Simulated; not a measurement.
# SnSe2 monolayer (2H): energy less the reference against strain, fitted and tested on a withheld row

System: SnSe2 monolayer (2H), 1 Sn and 2 Se in the cell. From the study “SnSe2 monolayer (2H): modes against uniaxial strain along a, the zigzag direction, with the width clamped”.

Method: DFT PBE, scalar-relativistic, plane waves, PAW; PAW set soft_1. Settings shared by all rows: cutoff 420 eV, Gaussian occupations, smearing width 0.1 eV. The width is clamped, so the contraction across the strain that a free sheet shows is left out. Spin-orbit coupling is left out, which can matter for the heavy elements here. The starting cell was built on a prototype and not taken from a measurement. Only the zone centre was solved, so an instability at another wavevector cannot show here.

Energies are extrapolated to zero smearing, and E0 is that at rest; imaginary frequencies occur in the series; the cell is clamped and the atoms are relaxed; all runs use 12×12×1 k points and Gaussian smearing of 0.1 eV.

The table, with one value held back:

| strain (%) | energy less the reference (meV/atom) |
| --- | --- |
| -3 | 8.57 |
| -2 | 3.77 |
| -1 | ? |
| 0 | 0.00 |
| 1 | 0.84 |
| 2 | 3.40 |
| 3 | 7.58 |
| 4 | 13.27 |
| 5 | 20.36 |

Q: What energy less the reference should the row at strain = -1 % hold? Fit a suitable law to the other rows.

**Law.** Counted from rest, the energy starts with the square of the strain, and a cubic term holds the first anharmonic part. In symbols, E = c2 x² + c3 x³, x in %, with energy less the reference in meV/atom.

**Fit.** Least squares on 7 rows gives c2 = 0.89913 and c3 = -0.017176.

```csv
strain (%),computed,fit,computed − fit
-3,8.57,8.556,0.014
-2,3.77,3.734,0.036
1,0.84,0.882,-0.042
2,3.40,3.459,-0.059
3,7.58,7.628,-0.048
4,13.27,13.287,-0.017
5,20.36,20.331,0.029
```

The cubic term is negative, so stretching costs less than compression of the same size.

**Prediction.** At strain = -1 % the law predicts 0.916 meV/atom. The computed value is 0.95 meV/atom, 0.034 above the prediction. The row lies between fitted rows, so this is an interpolation. The miss is about equal to the rms residual of the fit, 0.038.

Measured cost of this study's runs, whether or not they are used above (PBE, SnSe2, 3 atoms, cutoff 420 eV), all on 4 threads of Arm Neoverse V1, shared host:

| run | k-mesh | runs | wall time |
| --- | --- | --- | --- |
| cell relaxation | 6×6×1 | 1 | 14 s |
| cell relaxation | 12×12×1 | 2 | 24 to 27 s each |
| DFPT phonons | 12×12×1 | 9 | 99 s to 2.7 min each |
| relaxation of atoms | 12×12×1 | 8 | 48 to 58 s each |

[Logs are printed without paths, hosts, clocks, repeated set-up lines and the standing remarks that a program may print on its own settings, such as how far it seeks lower states.]

[Hosts, paths, dates, database ids (printed as entryN), source tags and the programs' standing remarks are cut or masked in the printed files.]
